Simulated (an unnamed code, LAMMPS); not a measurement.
# Aqueous Li+ and HSO4-, 4.9 mol of salt per kg of water at 330 K (163 atoms): cheaper and dearer calculations compared, part 2 of 4

One fixed geometry of aqueous Li+ and HSO4-, 4.9 mol of salt per kg of water at 330 K (163 atoms) is solved on a ladder of settings. A setting counts as converged where the r.m.s. difference of forces stays under 1 % of the r.m.s. force.

unnamed code; Kohn-Sham DFT, PBE+D4, PAW (set soft_2), plane waves.

The cell: 61 O, 4 S, 94 H and 4 Li. The network of contacts between molecules at the start is that of the classical potential that made the cell. The concentration wasn't checked against solubility and may exceed it. The density was typed from a rule of thumb and may lie off the real one at this temperature. Only the Γ point is sampled in the main run, in a cell whose shortest periodic width is 12 Å.

So far. Step 4 (Cutoff 600 eV): Forces differ from the reference by 7.9 meV/Å r.m.s., 1.0 % of their size, over a tolerance of 1 %; the energy by -4.4 meV/atom and the pressure by -0.054 GPa. This is the tighter run, so the reference isn't converged in this setting (nor is this run shown to be).

## Step 5: Support functions medium

With localised support functions most steps grow linearly with size, though the diagonalisation grows faster unless the density matrix is cut; this run measures error and cost at this size. Besides, the program derives a nominal cutoff of 464 eV for this run, against the reference's 420.

This step: Kohn-Sham DFT, PBE+D4, PAW (set soft_2), localised support functions (medium) (unnamed code).

Contents of input.yaml:

```yaml
crystal:
  lattice:
    - [11.65383, 0.0, 0.0]
    - [0.0, 11.65383, 0.0]
    - [0.0, 0.0, 11.65383]
  atoms:
    [... the 163 atom lines of step 3 ...]
kpoints:
  mp_grid: { grid: [1, 1, 1] }
hamiltonian:
  xc: pbe
  dispersion: d4
scf:
  occupations: { method: fixed }
  eigensolver: { kind: { support_functions: { accuracy: medium } } }
  max_iter: 150
output:
  forces: true
  stress: true
  populations: true
  dos:
    method: { smearing: { sigma: 0.08 } }
    de: 0.1
    projected: { site_lists: { H: [H], Li: [Li], O: [O], S: [S] } }
  eigenvalues: true
```

On the command line:

```bash
$ dft run input.yaml --threads 8 --pin off --max-ram 15872MiB --backend cpu --events-out ev --progress --plain --runs-dir out
```

The log of the run:

```text
Warning: scf.eigensolver.kind.support_functions: disabling space-group detection — the functions' gradient is summed over unrotated k-points, so no spatial operation reduces the k-mesh or symmetrises the density; time reversal is kept, so that k and −k are solved as one point where they differ and the mesh holds both, and exact exchange and, on two spinor components, a DFT+U term hold to it where the run has them: [...]
Warning: basis.ecutwfc = 464 eV, auto-derived: no grid that the accuracy of the support functions lays serves the files at the lower one that their records recommend; a deck with other species or settings can derive another value
settings of this run that can trade accuracy for cost: scf.eigensolver.kind.support_functions [...]
[...]
Crystal: 163 atoms, lattice volume = 1582.727 Å³
Basis set: ecut = 464 eV, 35825 PW (Γ), exchange–correlation on 180×180×180 points (8 copies of the dense FFT grid, shifted against one another)
Bands: 298, of which v1, the nominal top of the filled ones, is band 248 counted from 1 (247 counted from 0)
Symmetry: 1 space group operations
k-points: 1
[...]
SCF iter   1: F=—  HF=-40550.347589 eV  |F-HF|=—  |Δ(HF+E_count)|=         —  Δρ=1.07e-1  dr2=1.65e2  ethr=1.00e-1
[...]
SCF iter  12: F=—  HF=-40557.012842 eV  |F-HF|=—  |Δ(HF+E_count)|=   2.60e-3  Δρ=1.78e-5  dr2=5.95e-6  ethr=3.48e-9  κ⁻¹=4.4e-5(r=7)
SCF iter  13: F=-40557.016794 eV  HF=-40557.016794 eV  |F-HF|=5.54e-8  |Δ(HF+E_count)|=   3.95e-3  Δρ=8.60e-6  dr2=1.56e-6  ethr=1.20e-9
[...]
SCF 1 converged in 13 iterations: F = -40557.039570 eV  dr2 = 1.56e-6
[...]
output.dos: on the support functions the solved levels are converged up to 7.696 eV from the Fermi level, so that the curves end at 7.196 eV, below the run's highest bands: a larger scf.n_extra_bands or scf.max_iter (beside forces or a stress its default or more) can extend them
SCF converged after 13 iterations
Stability not checked: this state was not tested for a lower state beside it, because the mixer in use, unlike msr1, does not test its closes by its own steps (another_mixer; see scf.mixing.algorithm and scf.lower_state_search)
Free energy (F): -40557.039570 eV
[...]
Internal energy: -40557.039570 eV  (E = F + TS)
E sigma→0 (E₀):  -40557.039570 eV
Fermi energy:    -0.782817 eV
[...]
Σ components = -40557.039570   (vs F -40557.039570, Δ=0.00e0)
--- Forces (eV/Å), atoms counted from 1 ---
  atom   1  O     -0.22325938    -1.31219722     3.05113214
  atom   2  S      1.39761067     1.46042780    -3.21888421
  atom   3  O      0.30396405    -0.29728310    -0.35965540
  atom   4  O     -0.56149771    -0.89004453     0.03024102
[...]
atom 163  Li     0.79769509    -0.18170222    -0.34010658
  max |Σ_I F_I| component: 3.31e-3 eV/Å
--- Stress (GPa, compression-positive) ---
        0.649943      -0.500494       0.153656
       -0.500490       0.277640      -0.413174
        0.153661      -0.413176       0.135931
  P = ⅓ Tr σ = 0.3545 GPa (3.545 kbar)
--- Band table (eV) ---
[...]
--- Löwdin populations: 163 sites ---
  site symbol       q [e]
     0      O      6.6149
     1      S      3.4765
     2      O      6.7448
[...]
162     Li      2.2396
  spilling = 0.012977 (of n_electrons = 496.000000)
[...]
```

Run time: 76 s. Hardware: 8 threads of Intel Xeon Platinum 8488C (Sapphire Rapids), shared host; peak memory 3.8 GiB; 9.6 min of CPU time.

The program notes that the band table was not solved further than the SCF left it and it switched symmetry off.

Keys that differ from the reference: support_functions.accuracy = "medium" and scf.max_iter = 150.

Forces differ from the reference by 12 meV/Å r.m.s., 1.5 % of their size, over a tolerance of 1 %; the energy by -5.7 meV/atom and the pressure by -0.078 GPa. It took 76 s and 13 cycles; the reference's time can't be set against it, since the two runs asked for unlike analyses.

## Step 6: Functional PBE0+D4

PBE0 mixes in a quarter of exact exchange at all ranges. Besides, the parameters of the dispersion term change with the functional.

This step: Kohn-Sham DFT, PBE0+D4, PAW (set soft_2), plane waves (unnamed code).

input.yaml, the sections that differ from step 5:

```yaml
hamiltonian:
  xc: pbe0
  dispersion: d4
scf:
  occupations: { method: fixed }
output:
  forces: true
  stress: true
  populations: true
  dos:
    method: { smearing: { sigma: 0.1 } }
    de: 0.1
    projected: { site_lists: { H: [H], Li: [Li], O: [O], S: [S] } }
  eigenvalues: true
# crystal, kpoints: as in step 5
```

The log of the run:

```text
Warning: output.stress: scf.convergence.dr2_threshold = 1e-7 eV (the SCF's general default) is looser than the 1.6e-9 eV advised for a printed stress (1e-10 eV for each atom of the cell: 163, of which 16 are counted). What an SCF threshold leaves in a stress goes as its square root, and in the free energy as the threshold itself, and one threshold admits the most on a small cell: [...]
Warning: output.stress: scf.exx.energy_threshold = 1e-6 eV is looser than the 1.6e-7 eV advised for a stress under a hybrid functional (1e-8 eV for each atom of the cell: 163, of which 16 are counted). Every SCF of the exchange loop can meet its threshold on dr2 while the loop round them stops early: [...]
[...]
davidson cushion auto → on  (no smearing: the cushion is to keep the highest requested band from converging to the state above it; pin scf.eigensolver.cushion to override)
Crystal: 163 atoms, lattice volume = 1582.727 Å³
Basis set: ecut = 420 eV, 31103 PW (Γ), exchange–correlation on 160×160×160 points (8 copies of the dense FFT grid, shifted against one another)
Bands: 411, of which v1, the nominal top of the filled ones, is band 248 counted from 1 (247 counted from 0)
Symmetry: 1 space group operations
[...]
k-points: 1
[...]
SCF iter   1: F=—  HF=-40555.770050 eV  |F-HF|=—  |Δ(HF+E_count)|=         —  Δρ=3.47e-3  dr2=2.51e-1  ethr=1.77e-3  ⟨swp⟩=10.0  Hψ=2367  notcnv=0
[...]
iter 5 solved again at ethr=3.08e-8 eV; its pass at ethr=3.08e-7 eV (dr2=1.53e-4 eV) is discarded
SCF iter   5: F=-40555.624587 eV  HF=-40555.624612 eV  |F-HF|=2.54e-5  |Δ(HF+E_count)|=   2.27e-4  Δρ=1.34e-4  dr2=1.53e-4  ethr=3.08e-8  ⟨swp⟩=2.0  Hψ=2050  notcnv=0
SCF 1 stopped early in 5 iterations: F = -40555.624587 eV  dr2 = 1.53e-4
[...]
Frozen-core exchange: fock
SCF iter   1: F=—  HF=-40554.549654 eV  |F-HF|=—  |Δ(HF+E_count)|=         —  Δρ=6.15e-3  dr2=4.48e-1  ethr=3.08e-7  ⟨swp⟩=10.0  Hψ=2536  notcnv=0
[...]
SCF iter   5: F=—  HF=-40554.605726 eV  |F-HF|=—  |Δ(HF+E_count)|=   3.89e-3  Δρ=2.83e-4  dr2=1.22e-3  ethr=2.93e-7  ⟨swp⟩=6.0  Hψ=1141  notcnv=0
SCF iter   6: F=-40554.605346 eV  HF=-40554.605393 eV  |F-HF|=4.70e-5  |Δ(HF+E_count)|=   3.33e-4  Δρ=7.16e-5  dr2=6.39e-5  ethr=2.19e-7  ⟨swp⟩=3.0  Hψ=1167  notcnv=0
SCF 2 stopped early in 6 iterations: F = -40554.605346 eV  dr2 = 6.39e-5
  Residual-converged pass: ⟨swp⟩=4.0  Hψ=1163  notcnv=0  max |occ|·‖R‖ = 5.3e-6 eV (tolerance 6.7e-6 eV)  dr2=6.44e-5  dr2_onsite=2.82e-6  max |Δocc| = 0.0e0
[...]
hybrid outer 1: dexx = +2.179e-1 eV, tail = 3.53e-4 eV
Frozen-core exchange: fock
SCF iter   1: F=—  HF=-40554.604150 eV  |F-HF|=—  |Δ(HF+E_count)|=         —  Δρ=4.21e-5  dr2=9.63e-6  ethr=3.56e-7  ⟨swp⟩=6.0  Hψ=1010  notcnv=0
[...]
SCF iter   5: F=—  HF=-40554.604158 eV  |F-HF|=—  |Δ(HF+E_count)|=   1.64e-8  Δρ=1.78e-6  dr2=4.43e-8  ethr=2.19e-11  ⟨swp⟩=4.0  Hψ=1269  notcnv=0
SCF iter   6: F=-40554.604158 eV  HF=-40554.604158 eV  |F-HF|=1.67e-9  |Δ(HF+E_count)|=   1.32e-8  Δρ=3.92e-7  dr2=2.44e-9  ethr=9.91e-12 (applied; sched 8.53e-12)  ⟨swp⟩=3.0  Hψ=930  notcnv=0
SCF 3 converged in 6 iterations: F = -40554.604158 eV  dr2 = 2.44e-9
[...]
hybrid outer 2: dexx = +7.376e-6 eV, tail = 6.44e-8 eV, Δε = 2.99e-3 eV (about 4.50e-5 eV left of the loop's levels), ΔF = 6.11e-3 eV/Å (tail 4.28e-4)
[...]
hybrid SCF converged: 2 outer / 12 inner (+5 warm-up), last move |dexx| = 7.38e-6 eV, tail = 6.44e-8 eV
[...]
Free energy (F): -40554.604158 eV
Frozen-core exchange: fock
[...]
Internal energy: -40554.604158 eV  (E = F + TS)
E sigma→0 (E₀):  -40554.604158 eV
Fermi energy:    -2.633845 eV
[...]
Σ components = -40554.604158   (vs F -40554.604158, Δ=7.28e-12)
--- Forces (eV/Å), atoms counted from 1 ---
  atom   1  O     -0.31748902    -1.27202820     2.05695840
  atom   2  S      1.37805496     1.49112376    -3.20872799
  atom   3  O      0.17221958     0.64273459     0.46588874
  atom   4  O     -1.58614035    -1.59451892    -0.09898954
[...]
atom 163  Li     0.83367083    -0.14397254    -0.35266915
  max |Σ_I F_I| component: 5.64e-4 eV/Å
--- Stress (GPa, compression-positive) ---
       -2.314635      -0.456822      -0.079534
       -0.456819      -2.684793      -0.750194
       -0.079532      -0.750195      -2.808134
  P = ⅓ Tr σ = -2.6025 GPa (-26.025 kbar)
--- Band table (eV) ---
[...]
--- Löwdin populations: 163 sites ---
  site symbol       q [e]
     0      O      6.6335
     1      S      3.4084
     2      O      6.7738
[...]
162     Li      2.2280
  spilling = 0.012975 (of n_electrons = 496.000000)
```

Elapsed: 1.9 min, on 8 threads; peak memory 5.3 GiB.

The program notes that the exchange threshold is loose for the stress and the SCF threshold is loose for the stress.

Forces differ from the reference by 388 meV/Å r.m.s., 50 % of their size; the pressure by -3.0 GPa and the gap by +2.7 eV. It took 1.9 min and 17 cycles; the reference's time can't be set against it, since the two runs asked for unlike analyses. The program warns that the dispersion model switches parameters near this geometry, so part of the change in forces and pressure may be an artefact.

## Step 7: Functional revPBE+D4

This functional strengthens the gradient correction of exchange, which tends to weaken binding against PBE. Besides, the parameters of the dispersion term change with the functional.

This step: Kohn-Sham DFT, revPBE+D4, PAW (set soft_2), plane waves (unnamed code).

Edit input.yaml of step 6 so:

```diff
@@ -10,3 +10,3 @@
 hamiltonian:
-  xc: pbe0
+  xc: revpbe
   dispersion: d4
```

The log of the run:

```text
[...]
Crystal: 163 atoms, lattice volume = 1582.727 Å³
Basis set: ecut = 420 eV, 31103 PW (Γ), exchange–correlation on 160×160×160 points (8 copies of the dense FFT grid, shifted against one another)
Bands: 411, of which v1, the nominal top of the filled ones, is band 248 counted from 1 (247 counted from 0)
Symmetry: 1 space group operations
[...]
k-points: 1
[...]
SCF iter   1: F=—  HF=-40662.691162 eV  |F-HF|=—  |Δ(HF+E_count)|=         —  Δρ=4.68e-3  dr2=3.54e-1  ethr=1.77e-3  ⟨swp⟩=4.0  Hψ=1588  notcnv=0  defer=159
[...]
SCF iter   8: F=—  HF=-40662.513032 eV  |F-HF|=—  |Δ(HF+E_count)|=   2.88e-6  Δρ=9.08e-6  dr2=1.14e-6  ethr=7.56e-10  ⟨swp⟩=3.0  Hψ=568  notcnv=0  defer=158
SCF iter   9: F=-40662.513032 eV  HF=-40662.513032 eV  |F-HF|=7.38e-8  |Δ(HF+E_count)|=   1.67e-8  Δρ=2.15e-6  dr2=6.58e-8  ethr=2.02e-11  ⟨swp⟩=16.0  Hψ=3371  notcnv=0
[...]
SCF 1 converged in 9 iterations: F = -40662.513032 eV  dr2 = 6.58e-8
[...]
SCF converged after 9 iterations
Free energy (F): -40662.513032 eV
[...]
Internal energy: -40662.513032 eV  (E = F + TS)
E sigma→0 (E₀):  -40662.513032 eV
Fermi energy:    -0.654033 eV
[...]
Σ components = -40662.513032   (vs F -40662.513032, Δ=0.00e0)
--- Forces (eV/Å), atoms counted from 1 ---
  atom   1  O     -0.31232128    -1.43595989     3.19200449
  atom   2  S      1.44060835     1.48798577    -3.28695501
  atom   3  O      0.34026542    -0.41204990    -0.43167409
  atom   4  O     -0.49794477    -0.84784900     0.04128896
[...]
atom 163  Li     0.77158654    -0.20135482    -0.33212939
  max |Σ_I F_I| component: 2.17e-4 eV/Å
--- Stress (GPa, compression-positive) ---
        1.006611      -0.514069       0.147852
       -0.514066       0.629533      -0.421825
        0.147854      -0.421826       0.414546
  P = ⅓ Tr σ = 0.6836 GPa (6.836 kbar)
--- Band table (eV) ---
[...]
--- Löwdin populations: 163 sites ---
  site symbol       q [e]
     0      O      6.6163
     1      S      3.4724
     2      O      6.7484
[...]
162     Li      2.2323
  spilling = 0.013055 (of n_electrons = 496.000000)
```

Elapsed: 9.6 s, on 8 threads; peak memory 2.2 GiB.

Forces differ from the reference by 64 meV/Å r.m.s., 8.3 % of their size; the pressure by +0.25 GPa and the gap by +0.22 eV. The program warns that the dispersion model switches parameters near this geometry, so part of the change in forces and pressure may be an artefact.

## Step 8: K-mesh 2×2×2

A denser mesh tests the sampling of the Brillouin zone.

This step: Kohn-Sham DFT, PBE+D4, PAW (set soft_2), plane waves (unnamed code).

input.yaml, the sections that differ from step 7:

```yaml
kpoints:
  mp_grid: { grid: [2, 2, 2] }
hamiltonian:
  xc: pbe
  dispersion: d4
output:
  forces: true
  stress: true
  populations: true
  dos:
    method: { smearing: { sigma: 0.08 } }
    de: 0.1
    projected: { site_lists: { H: [H], Li: [Li], O: [O], S: [S] } }
  eigenvalues: true
# crystal, scf: as in step 7
```

The log of the run:

```text
[...]
Crystal: 163 atoms, lattice volume = 1582.727 Å³
Basis set: ecut = 420 eV, 31103 PW (Γ), exchange–correlation on 160×160×160 points (8 copies of the dense FFT grid, shifted against one another)
Bands: 411, of which v1, the nominal top of the filled ones, is band 248 counted from 1 (247 counted from 0)
Symmetry: 1 space group operations
[...]
k-points: 8
[...]
SCF iter   1: F=—  HF=-40556.251589 eV  |F-HF|=—  |Δ(HF+E_count)|=         —  Δρ=3.48e-3  dr2=2.47e-1  ethr=1.77e-3  ⟨swp⟩=4.0  Hψ=12680  notcnv=0  defer=1284
[...]
SCF iter   8: F=—  HF=-40556.088730 eV  |F-HF|=—  |Δ(HF+E_count)|=   1.92e-6  Δρ=8.96e-6  dr2=1.07e-6  ethr=5.79e-10  ⟨swp⟩=2.8  Hψ=4008  notcnv=0  defer=1261
SCF iter   9: F=-40556.088730 eV  HF=-40556.088730 eV  |F-HF|=2.69e-8  |Δ(HF+E_count)|=   5.87e-8  Δρ=1.88e-6  dr2=5.04e-8  ethr=2.02e-11  ⟨swp⟩=15.4  Hψ=25531  notcnv=0
[...]
SCF 1 converged in 9 iterations: F = -40556.088730 eV  dr2 = 5.04e-8
[...]
SCF converged after 9 iterations
Free energy (F): -40556.088730 eV
[...]
Internal energy: -40556.088730 eV  (E = F + TS)
E sigma→0 (E₀):  -40556.088730 eV
Fermi energy:    -0.784275 eV
[...]
Σ components = -40556.088730   (vs F -40556.088730, Δ=0.00e0)
--- Forces (eV/Å), atoms counted from 1 ---
  atom   1  O     -0.21074444    -1.29072472     3.05292789
  atom   2  S      1.40014873     1.45811180    -3.21748375
  atom   3  O      0.30387818    -0.29737188    -0.35623864
  atom   4  O     -0.56143324    -0.89147774     0.02775260
[...]
atom 163  Li     0.79656868    -0.18161237    -0.33931143
  max |Σ_I F_I| component: 8.53e-5 eV/Å
--- Stress (GPa, compression-positive) ---
        0.721782      -0.500698       0.162998
       -0.500696       0.353376      -0.403136
        0.162999      -0.403137       0.208057
  P = ⅓ Tr σ = 0.4277 GPa (4.277 kbar)
--- Band table (eV; the first three rows and the last of 8) ---
[...]
--- Löwdin populations: 163 sites ---
  site symbol       q [e]
     0      O      6.6154
     1      S      3.4760
     2      O      6.7453
[...]
162     Li      2.2402
  spilling = 0.012950 (of n_electrons = 496.000000)
```

The job ended after 68 s (8 threads; peak memory 12 GiB).

The program notes that it cut back its work space to fit the memory limit.

Forces differ from the reference by 0.93 meV/Å r.m.s., 0.12 % of their size, well within a tolerance of 1 %; the energy by +0.16 meV/atom. It took 68 s and 9 cycles; the reference's time can't be set against it, since the two runs asked for unlike analyses.

## Step 9: Norm-conserving potentials (1240 eV)

Another set of potentials is tried, to see how much of the result hangs on them. Both sets freeze the same number of core electrons. Besides, the cutoff goes from 420 to 1240 eV.

This step: Kohn-Sham DFT, PBE+D4, norm-conserving pseudopotentials, plane waves (unnamed code).

input.yaml, the sections that differ from step 8:

```yaml
kpoints:
  mp_grid: { grid: [1, 1, 1] }
hamiltonian:
  xc: pbe
  dispersion: d4
  pseudopotentials: { kind: nc }
output:
  forces: true
  stress: true
  populations: true
  dos:
    method: { smearing: { sigma: 0.15 } }
    de: 0.1
    projected: { site_lists: { H: [H], Li: [Li], O: [O], S: [S] } }
  eigenvalues: true
# crystal, scf: as in step 8
```

The log of the run:

```text
[...]
Crystal: 163 atoms, lattice volume = 1582.727 Å³
Basis set: ecut = 1240 eV, 156795 PW (Γ), exchange–correlation on 270×270×270 points (8 copies of the dense FFT grid, shifted against one another)
Bands: 411, of which v1, the nominal top of the filled ones, is band 248 counted from 1 (247 counted from 0)
Symmetry: 1 space group operations
[...]
k-points: 1
[...]
SCF iter   1: F=—  HF=-31882.657418 eV  |F-HF|=—  |Δ(HF+E_count)|=         —  Δρ=1.28e-1  dr2=2.15e2  ethr=3.10e-3  ⟨swp⟩=5.0  Hψ=1719  notcnv=0  defer=159
[...]
SCF iter  11: F=—  HF=-31818.106046 eV  |F-HF|=—  |Δ(HF+E_count)|=   1.97e-7  Δρ=3.00e-6  dr2=1.34e-7  ethr=4.26e-10  ⟨swp⟩=2.0  Hψ=498  notcnv=0  defer=161
SCF iter  12: F=-31818.106046 eV  HF=-31818.106046 eV  |F-HF|=9.24e-9  |Δ(HF+E_count)|=   1.09e-7  Δρ=1.65e-6  dr2=3.24e-8  ethr=2.02e-11  ⟨swp⟩=23.0  Hψ=4031  notcnv=0
[...]
SCF 1 converged in 12 iterations: F = -31818.106046 eV  dr2 = 3.24e-8
SCF converged after 12 iterations
Free energy (F): -31818.106046 eV
[...]
Internal energy: -31818.106046 eV  (E = F + TS)
E sigma→0 (E₀):  -31818.106046 eV
Fermi energy:    -0.788870 eV
[...]
Σ components = -31818.106046   (vs F -31818.106046, Δ=0.00e0)
--- Forces (eV/Å), atoms counted from 1 ---
  atom   1  O     -0.21342266    -1.31649280     3.02854070
  atom   2  S      1.39954492     1.47799610    -3.19417979
  atom   3  O      0.29985474    -0.32124937    -0.38400141
  atom   4  O     -0.54325972    -0.87601250     0.04131859
[...]
atom 163  Li     0.80807556    -0.18416596    -0.34626770
  max |Σ_I F_I| component: 6.77e-5 eV/Å
--- Stress (GPa, compression-positive) ---
        0.569087      -0.508979       0.156565
       -0.508979       0.189424      -0.406744
        0.156565      -0.406744       0.052017
  P = ⅓ Tr σ = 0.2702 GPa (2.702 kbar)
--- Band table (eV) ---
[...]
--- Löwdin populations: 163 sites ---
  site symbol       q [e]
     0      O      6.6125
     1      S      3.4633
     2      O      6.7496
[...]
162     Li      2.2439
  spilling = 0.013303 (of n_electrons = 496.000000)
```

Elapsed: 38 s, on 8 threads; peak memory 7.9 GiB; 4.8 min of CPU time.

Forces differ from the reference by 22 meV/Å r.m.s., 2.9 % of their size; the pressure by -0.16 GPa and the gap by -0.013 eV. It took 38 s and 12 cycles; the reference's time can't be set against it, since the two runs asked for unlike analyses.

(Continued in part 3 of 4.)

[Logs are printed without paths, hosts, clocks, repeated set-up lines and the standing remarks that a program may print on its own settings, such as how far it seeks lower states.]

[Hosts, paths, dates, database ids (printed as entryN), source tags and the programs' standing remarks are cut or masked in the printed files.]
